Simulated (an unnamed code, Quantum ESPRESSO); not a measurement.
# Charging Ta(100), 5 layers, part 5 of 7

Aim: potential against charge for Ta(100), 5 layers facing a metal electrode, and the capacitance that follows.

Quantum ESPRESSO 7.5; plane-wave DFT, PBE, GBRV ultrasoft pseudopotentials; geometry by the unnamed code with PAW datasets.

So far. Step 8 (Ground state: charge 0.0657 e): The electrode's potential over the Fermi level goes from 5.329 to 7.028 eV, the far face's from 3.989 to 3.982 eV. Step 8 (Ground state: charge 0.0657 e): Gauss's law asks for a slope of 180.95 q/A = 1.085 eV/Å in the gap; the run gives 1.086.

### Step 10. Ground state: constant Fermi level -5.5 eV

GC-SCF turns the question round: the Fermi level is set (gcscf_mu, against the electrode) and the charge is found.

Contents of mu0.in:

```
&control
  prefix = 'mu0'
  outdir = './out'
  pseudo_dir = './pseudo'
  calculation = 'scf'
  tprnfor = .true.
/
&system
  ibrav = 0
  nat = 5
  ntyp = 1
  ecutwfc = 40
  ecutrho = 200
  occupations = 'smearing'
  smearing = 'mv'
  degauss = 0.02
  assume_isolated = 'esm'
  esm_bc = 'bc3'
  lgcscf = .true.
  gcscf_mu = -5.5
  gcscf_conv_thr = 0.001
/
&electrons
  conv_thr = 1e-09
  mixing_beta = 0.2
  electron_maxstep = 160
  mixing_mode = 'TF'
  diagonalization = 'rmm-davidson'
  diago_rmm_conv = .false.
  diago_full_acc = .true.
/
ATOMIC_SPECIES
  Ta  180.9479  ta_pbe_v1.uspp.F.UPF
CELL_PARAMETERS angstrom
  3.31000000000000 0.00000000000000 0.00000000000000
  0.00000000000000 3.31000000000000 0.00000000000000
  0.00000000000000 0.00000000000000 21.62000000000000
ATOMIC_POSITIONS crystal
  Ta  0.000000000000 0.000000000000 -0.033382034364
  Ta  0.500000000000 0.500000000000 0.043167456836
  Ta  0.000000000000 0.000000000000 0.119716948036
  Ta  0.500000000000 0.500000000000 0.198022478801
  Ta  -0.000000000000 0.000000000000 0.264649379415
K_POINTS automatic
  8 8 1 0 0 0
```

On the command line:

```bash
$ OMP_NUM_THREADS=1 mpirun -n 4 pw.x -nk 4 -in mu0.in > mu0.out
```

The log of the run:

```text
[banner, memory and clock lines left out]
Program PWSCF v.7.5 starts
[citation notice left out]

[...]
Message from routine iosys:
[...]
Message from routine setup:
[...]
bravais-lattice index     =            0
     lattice parameter (alat)  =       6.2550  a.u.
     unit-cell volume          =    1598.4839 (a.u.)^3
     number of atoms/cell      =            5
     number of atomic types    =            1
     number of electrons       =        65.00
     number of Kohn-Sham states=           40
     kinetic-energy cutoff     =      40.0000  Ry
     charge density cutoff     =     200.0000  Ry
     scf convergence threshold =      1.0E-09
     mixing beta               =       0.2000
     number of iterations used =            8  TF        mixing
     Exchange-correlation= SLA  PW   PBE  PBE
                           (   1   4   3   4   0   0   0)

     Effective Screening Medium Method
     Boundary Conditions: Vacuum-Slab-Metal
     total charge in unit cell        =   0.0000
     grid points for fit at edges     =        4

     >>>>> Grand-Canonical SCF is activated <<<<<
     Initial Total Charge  =     0.000000 e
     Target Fermi Energy   =    -5.500000 eV
     Thr. of Fermi Energy  =     0.001000 eV
     Wave-shift of Kerker  =     0.400000 bohr^-1
     Wave-shift of Hartree =     1.500000 bohr^-1
     Mixing Rate of Fermi  =     0.050000

[...]
PseudoPot. # 1 for Ta read from file:
     ./pseudo/ta_pbe_v1.uspp.F.UPF
     Pseudo is Ultrasoft + core correction, Zval = 13.0
     Generated by new atomic code, or converted to UPF format
     Using radial grid of  921 points,  7 beta functions with:
                l(1) =   0
                l(2) =   0
                l(3) =   1
                l(4) =   1
                l(5) =   2
                l(6) =   2
                l(7) =   3
     Q(r) pseudized with  6 coefficients,  rinner =    1.300   1.300   1.300
                                                       1.300   1.300   1.300
                                                       1.300

     atomic species   valence    mass     pseudopotential
     Ta               13.00   180.94790     Ta( 1.00)

      8 Sym. Ops. (no inversion) found

[...]
number of k points=    15  Marzari-Vanderbilt smearing, width (Ry)=  0.0200
[...]
Dense  grid:    76163 G-vectors     FFT dimensions: (  30,  30, 192)

     Smooth grid:    54749 G-vectors     FFT dimensions: (  25,  25, 180)

     Initial potential from superposition of free atoms

     starting charge      64.9944, renormalised to      65.0000

     negative rho (up, down):  4.714E-01 0.000E+00
     Starting wfcs are   65 randomized atomic wfcs

     Self-consistent Calculation

     iteration #  1     ecut=    40.00 Ry     beta= 0.20
     Davidson diagonalization with overlap
     ethr =  1.00E-05,  avg # of iterations = 23.3

     negative rho (up, down):  4.741E-01 0.000E+00

     total energy              =    -709.23227406 Ry
     estimated scf accuracy    <       0.30636394 Ry

     total charge of GC-SCF    =      -0.00597445 e
     the Fermi energy          =      -7.17266004 eV
                        (error :       1.67266004 eV)

     iteration #  2     ecut=    40.00 Ry     beta= 0.20
[...]
negative rho (up, down):  4.773E-01 0.000E+00

[...]
total energy              =    -709.15634044 Ry
     estimated scf accuracy    <       0.11384165 Ry

     total charge of GC-SCF    =      -0.01019159 e
     the Fermi energy          =      -6.11962663 eV
                        (error :       0.61962663 eV)

     iteration #  3     ecut=    40.00 Ry     beta= 0.20
     RMM-DIIS diagonalization
     c_bands:  1 eigenvalues not converged
     c_bands:  1 eigenvalues not converged
[...]
negative rho (up, down):  4.807E-01 0.000E+00

[...]
total energy              =    -709.14835983 Ry
     estimated scf accuracy    <       0.05685541 Ry

     total charge of GC-SCF    =      -0.00283341 e
     the Fermi energy          =      -5.12000457 eV
                        (error :       0.37999543 eV)

     iteration #  4     ecut=    40.00 Ry     beta= 0.20
     RMM-DIIS diagonalization
[...]
negative rho (up, down):  4.838E-01 0.000E+00

[...]
total energy              =    -709.14313033 Ry
     estimated scf accuracy    <       0.04200671 Ry

     total charge of GC-SCF    =      -0.00183431 e
     the Fermi energy          =      -5.71854771 eV
                        (error :       0.21854771 eV)

     iteration #  5     ecut=    40.00 Ry     beta= 0.20
[...]
negative rho (up, down):  4.883E-01 0.000E+00

[...]
total energy              =    -709.11922194 Ry
     estimated scf accuracy    <       0.01515992 Ry

     total charge of GC-SCF    =       0.00280584 e
     the Fermi energy          =      -5.15153065 eV
                        (error :       0.34846935 eV)

     iteration #  6     ecut=    40.00 Ry     beta= 0.20
     RMM-DIIS diagonalization
[...]
negative rho (up, down):  4.873E-01 0.000E+00

[...]
total energy              =    -709.13521364 Ry
     estimated scf accuracy    <       0.03318526 Ry

     total charge of GC-SCF    =       0.00623129 e
     the Fermi energy          =      -4.90886451 eV
                        (error :       0.59113549 eV)

[...]
iteration # 37     ecut=    40.00 Ry     beta= 0.20
     RMM-DIIS diagonalization
[...]
negative rho (up, down):  4.902E-01 0.000E+00

[...]
total energy              =    -709.13453792 Ry
     estimated scf accuracy    <          6.7E-09 Ry

     total charge of GC-SCF    =       0.03627699 e
     the Fermi energy          =      -5.49982376 eV
                        (error :       0.00017624 eV)

     iteration # 38     ecut=    40.00 Ry     beta= 0.20
     RMM-DIIS diagonalization
[...]
negative rho (up, down):  4.902E-01 0.000E+00

[...]
total energy              =    -709.13449688 Ry
     estimated scf accuracy    <          2.7E-09 Ry

     total charge of GC-SCF    =       0.03627070 e
     the Fermi energy          =      -5.49971800 eV
                        (error :       0.00028200 eV)

     iteration # 39     ecut=    40.00 Ry     beta= 0.20
     RMM-DIIS diagonalization
[...]
negative rho (up, down):  4.902E-01 0.000E+00

[...]
total energy              =    -709.13449677 Ry
     estimated scf accuracy    <          2.4E-09 Ry

     total charge of GC-SCF    =       0.03628016 e
     the Fermi energy          =      -5.49969032 eV
                        (error :       0.00030968 eV)

     iteration # 40     ecut=    40.00 Ry     beta= 0.20
[...]
negative rho (up, down):  4.902E-01 0.000E+00

[...]
End of self-consistent calculation

          k = 0.0000 0.0000 0.0000 (  6787 PWs)   bands (ev):

   -73.7940 -73.5026 -72.8728 -72.7755 -72.5684 -40.3180 -40.1471 -40.1471
   -40.1339 -39.9542 -39.9542 -39.5795 -39.4283 -39.4283 -39.2693 -39.0728
   -39.0728 -38.9357 -38.8220 -38.8220 -13.0434 -11.5893  -9.6557  -9.3099
    -9.0541  -8.4897  -8.4889  -6.7437  -5.6266  -5.3563  -5.0487  -5.0487
    -4.9536  -4.8375  -4.8375  -4.4141  -4.4065  -4.4065  -4.2229  -2.9378

          k = 0.0000 0.1250 0.0000 (  6821 PWs)   bands (ev):

   -73.7927 -73.5006 -72.8677 -72.7776 -72.5695 -40.3222 -40.1832 -40.1504
   -40.1388 -39.9917 -39.9365 -39.5660 -39.5040 -39.4130 -39.2086 -39.1179
   -39.0819 -38.9038 -38.8448 -38.8433 -12.7185 -11.3316  -9.5350  -9.1086
    -8.8389  -8.5590  -8.1433  -6.7647  -5.8358  -5.6257  -5.5280  -5.4354
    -5.1773  -4.8786  -4.7525  -4.7524  -4.3875  -3.5765  -3.5262  -3.4778

[...]
the Fermi energy is    -5.4997 ev

!    total energy              =    -709.13439530 Ry
     estimated scf accuracy    <          6.9E-10 Ry

!    total charge of GC-SCF    =       0.03635657 e
     smearing contrib. (-TS)   =      -0.00060936 Ry
     internal energy E=F+TS    =    -709.13378594 Ry

     The total energy is F=E-TS. E is the sum of the following terms:
     one-electron contribution =  -35475.68627246 Ry
     hartree contribution      =   17711.68693980 Ry
     xc contribution           =    -210.87468858 Ry
     ewald contribution        =   17265.75493217 Ry
     pot.stat. contrib. (-muN) =      -0.01469687 Ry

     convergence has been achieved in  40 iterations

     negative rho (up, down):  4.902E-01 0.000E+00

     Forces acting on atoms (cartesian axes, Ry/au):

     atom    1 type  1   force =     0.00000000    0.00000000    0.05532520
     atom    2 type  1   force =     0.00000000    0.00000000   -0.05946016
     atom    3 type  1   force =     0.00000000    0.00000000    0.00440478
     atom    4 type  1   force =     0.00000000    0.00000000    0.00253620
     atom    5 type  1   force =     0.00000000    0.00000000   -0.00240250

     Total force =     0.081412     Total SCF correction =     0.000520

[...]
```

This step gave:

- Fermi energy: -5.500 eV
- charge found by GC-SCF: 0.03636 e
- vacuum line at the lower end of the cell, over the Fermi level: 3.979 eV
- slope of the potential above: 0.6028 eV/Å
- vacuum line at the upper end of the cell, over the Fermi level: 5.501 eV

The potential energy, planar mean oscillates, so the rows of the table below give means over windows of 1 Å about each position, cut where the curve ends. Its maxima inside the range that stand out by 2 % of the span (Å: eV): 0.9: -4.87, 2.6: -4.94, 4.2: -4.94. Its minima: 0.0: -6.16, 1.8: -6.18, 3.4: -5.81, 5.1: -8.00.

Electrostatic potential energy of an electron; zero at the Fermi level. Potential energy, planar mean against z; means over each step:

```
z (Å)  potential energy, planar mean (eV)
  -10                                3.98
   -9                                3.98
   -8                                3.98
   -7                                3.98
   -6                                3.97
   -5                                3.97
   -4                                3.92
   -3                                3.54
   -2                               0.738
   -1                               -4.86
    0                               -5.87
    1                               -5.19
    2                               -5.72
    3                               -5.38
    4                               -5.26
    5                               -7.13
    6                               -4.88
    7                               0.703
    8                                3.56
    9                                4.39
   10                                5.01
```

Gauss's law asks for a slope of 180.95 q/A = 0.600 eV/Å in the gap; the run gives 0.603.

### Step 11. Ground state: constant Fermi level -4.5 eV

mu1.in is the input of step 10 with these lines changed:

```diff
@@ -1,3 +1,3 @@
 &control
-  prefix = 'mu0'
+  prefix = 'mu1'
   outdir = './out'
@@ -19,3 +19,3 @@
   lgcscf = .true.
-  gcscf_mu = -5.5
+  gcscf_mu = -4.5
   gcscf_conv_thr = 0.001
```

On the command line:

```bash
$ OMP_NUM_THREADS=1 mpirun -n 4 pw.x -nk 4 -in mu1.in > mu1.out
```

The log of the run:

```text
[banner, memory and clock lines left out]
Program PWSCF v.7.5 starts
[...]
Message from routine iosys:
[...]
Message from routine setup:
[...]
number of electrons       =        65.00
     number of Kohn-Sham states=           40
     kinetic-energy cutoff     =      40.0000  Ry
     charge density cutoff     =     200.0000  Ry
[...]
number of k points=    15  Marzari-Vanderbilt smearing, width (Ry)=  0.0200
[...]
Dense  grid:    76163 G-vectors     FFT dimensions: (  30,  30, 192)
[...]
negative rho (up, down):  4.714E-01 0.000E+00
     Starting wfcs are   65 randomized atomic wfcs
[...]
negative rho (up, down):  4.742E-01 0.000E+00
[...]
estimated scf accuracy    <       0.30923053 Ry
[...]
the Fermi energy          =      -7.12266004 eV
[...]
negative rho (up, down):  4.775E-01 0.000E+00
[...]
estimated scf accuracy    <       0.11411342 Ry
[...]
the Fermi energy          =      -5.75878402 eV
[...]
negative rho (up, down):  4.813E-01 0.000E+00
[...]
estimated scf accuracy    <       0.05788922 Ry
[...]
the Fermi energy          =      -4.46489320 eV
[...]
negative rho (up, down):  4.829E-01 0.000E+00
[...]
estimated scf accuracy    <       0.06746914 Ry
[...]
the Fermi energy          =      -4.99328062 eV
[...]
negative rho (up, down):  4.878E-01 0.000E+00
[...]
estimated scf accuracy    <       0.03269465 Ry
[...]
the Fermi energy          =      -4.43807526 eV
[...]
negative rho (up, down):  4.870E-01 0.000E+00
[...]
estimated scf accuracy    <       0.03959084 Ry
[...]
the Fermi energy          =      -3.66816239 eV
[...]
negative rho (up, down):  4.876E-01 0.000E+00
[...]
estimated scf accuracy    <       0.00353007 Ry
[...]
the Fermi energy          =      -4.25968721 eV
[...]
negative rho (up, down):  4.882E-01 0.000E+00
[...]
estimated scf accuracy    <       0.00377051 Ry
[...]
the Fermi energy          =      -4.59658173 eV
[...]
negative rho (up, down):  4.895E-01 0.000E+00
[...]
estimated scf accuracy    <       0.00271128 Ry
[...]
the Fermi energy          =      -4.55323792 eV
[...]
negative rho (up, down):  4.901E-01 0.000E+00
[...]
estimated scf accuracy    <       0.00077583 Ry
[...]
the Fermi energy          =      -4.41982873 eV
[...]
negative rho (up, down):  4.900E-01 0.000E+00
[...]
estimated scf accuracy    <       0.00010259 Ry
[...]
the Fermi energy          =      -4.44899651 eV
[...]
negative rho (up, down):  4.894E-01 0.000E+00
[...]
estimated scf accuracy    <       0.00005190 Ry
[...]
the Fermi energy          =      -4.44902170 eV
[...]
negative rho (up, down):  4.894E-01 0.000E+00
[...]
estimated scf accuracy    <       0.00002020 Ry
[...]
the Fermi energy          =      -4.42818179 eV
[...]
negative rho (up, down):  4.894E-01 0.000E+00
[...]
estimated scf accuracy    <       0.00001605 Ry
[...]
the Fermi energy          =      -4.44328130 eV
[...]
negative rho (up, down):  4.894E-01 0.000E+00
[...]
estimated scf accuracy    <       0.00001841 Ry
[...]
the Fermi energy          =      -4.45164454 eV
[...]
negative rho (up, down):  4.894E-01 0.000E+00
[...]
estimated scf accuracy    <       0.00000677 Ry
[...]
the Fermi energy          =      -4.45902935 eV
[...]
negative rho (up, down):  4.895E-01 0.000E+00
[...]
estimated scf accuracy    <       0.00000659 Ry
[...]
the Fermi energy          =      -4.46340206 eV
[...]
negative rho (up, down):  4.895E-01 0.000E+00
[...]
estimated scf accuracy    <       0.00000228 Ry
[...]
the Fermi energy          =      -4.47902387 eV
[...]
negative rho (up, down):  4.895E-01 0.000E+00
[...]
estimated scf accuracy    <       0.00000190 Ry
[...]
the Fermi energy          =      -4.48228985 eV
[...]
negative rho (up, down):  4.895E-01 0.000E+00
[...]
estimated scf accuracy    <       0.00000170 Ry
[...]
the Fermi energy          =      -4.48941058 eV
[...]
negative rho (up, down):  4.895E-01 0.000E+00
[...]
estimated scf accuracy    <       0.00000199 Ry
[...]
the Fermi energy          =      -4.49177156 eV
[...]
negative rho (up, down):  4.895E-01 0.000E+00
[...]
estimated scf accuracy    <       0.00000150 Ry
[...]
the Fermi energy          =      -4.49183601 eV
[...]
negative rho (up, down):  4.895E-01 0.000E+00
[...]
estimated scf accuracy    <       0.00000047 Ry
[...]
the Fermi energy          =      -4.49483046 eV
[...]
negative rho (up, down):  4.895E-01 0.000E+00
[...]
estimated scf accuracy    <       0.00000060 Ry
[...]
the Fermi energy          =      -4.49664760 eV
[...]
negative rho (up, down):  4.897E-01 0.000E+00
[...]
estimated scf accuracy    <       0.00000071 Ry
[...]
the Fermi energy          =      -4.49638105 eV
[...]
negative rho (up, down):  4.897E-01 0.000E+00
[...]
estimated scf accuracy    <       0.00000021 Ry
[...]
the Fermi energy          =      -4.49916380 eV
[...]
negative rho (up, down):  4.898E-01 0.000E+00
[...]
estimated scf accuracy    <       0.00000016 Ry
[...]
the Fermi energy          =      -4.49909931 eV
[...]
negative rho (up, down):  4.899E-01 0.000E+00
[...]
estimated scf accuracy    <       0.00000011 Ry
[...]
the Fermi energy          =      -4.49860206 eV
[...]
negative rho (up, down):  4.900E-01 0.000E+00
[...]
estimated scf accuracy    <       0.00000008 Ry
[...]
the Fermi energy          =      -4.49912859 eV
[...]
negative rho (up, down):  4.901E-01 0.000E+00
[...]
estimated scf accuracy    <       0.00000002 Ry
[...]
the Fermi energy          =      -4.49982071 eV
[...]
negative rho (up, down):  4.901E-01 0.000E+00
[...]
estimated scf accuracy    <       0.00000002 Ry
[...]
the Fermi energy          =      -4.50023193 eV
[...]
negative rho (up, down):  4.902E-01 0.000E+00
[...]
estimated scf accuracy    <       0.00000001 Ry
[...]
the Fermi energy          =      -4.50036711 eV
[...]
negative rho (up, down):  4.902E-01 0.000E+00
[...]
estimated scf accuracy    <       0.00000001 Ry
[...]
the Fermi energy          =      -4.50053396 eV
[...]
negative rho (up, down):  4.902E-01 0.000E+00
[...]
estimated scf accuracy    <       0.00000001 Ry
[...]
the Fermi energy          =      -4.50061255 eV
[...]
negative rho (up, down):  4.902E-01 0.000E+00
[...]
estimated scf accuracy    <       0.00000001 Ry
[...]
the Fermi energy          =      -4.50066713 eV
[...]
negative rho (up, down):  4.902E-01 0.000E+00
[...]
estimated scf accuracy    <       0.00000003 Ry
[...]
the Fermi energy          =      -4.50059188 eV
[...]
negative rho (up, down):  4.902E-01 0.000E+00
[...]
estimated scf accuracy    <          4.4E-09 Ry
[...]
the Fermi energy          =      -4.50026648 eV
[...]
negative rho (up, down):  4.902E-01 0.000E+00
[...]
estimated scf accuracy    <          1.7E-09 Ry
[...]
the Fermi energy          =      -4.50014782 eV
[...]
negative rho (up, down):  4.902E-01 0.000E+00
[...]
the Fermi energy is    -4.4999 ev
!    total energy              =    -709.13351607 Ry
     estimated scf accuracy    <          4.5E-10 Ry
!    total charge of GC-SCF    =       0.01601121 e
     smearing contrib. (-TS)   =      -0.00066462 Ry
     internal energy E=F+TS    =    -709.13285145 Ry
[...]
one-electron contribution =  -35480.50166842 Ry
     hartree contribution      =   17716.49969214 Ry
     xc contribution           =    -210.88051172 Ry
     ewald contribution        =   17265.75493217 Ry
[...]
convergence has been achieved in  39 iterations
     negative rho (up, down):  4.902E-01 0.000E+00
[...]
Total force =     0.081422     Total SCF correction =     0.000624
[...]
```

Read from the output:

| Item | Value |
| --- | --- |
| Fermi energy | -4.500 eV |
| charge found by GC-SCF | 0.01601 e |
| vacuum line at the lower end of the cell, over the Fermi level | 3.992 eV |
| slope of the potential above | 0.2685 eV/Å |
| vacuum line at the upper end of the cell, over the Fermi level | 4.501 eV |

Gauss's law asks for a slope of 180.95 q/A = 0.264 eV/Å in the gap; the run gives 0.268.

(Continued in part 6 of 7.)

[Logs are printed without paths, hosts, clocks, repeated set-up lines and the standing remarks that a program may print on its own settings, such as how far it seeks lower states.]

[Hosts, paths, dates, database ids (printed as entryN), source tags and the programs' standing remarks are cut or masked in the printed files.]

[Maps of the electrostatic potential energy from the unnamed code leave out the sawtooth potential of an applied field or a dipole correction, so their vacuum need not be flat; planar profiles and work functions include it.]
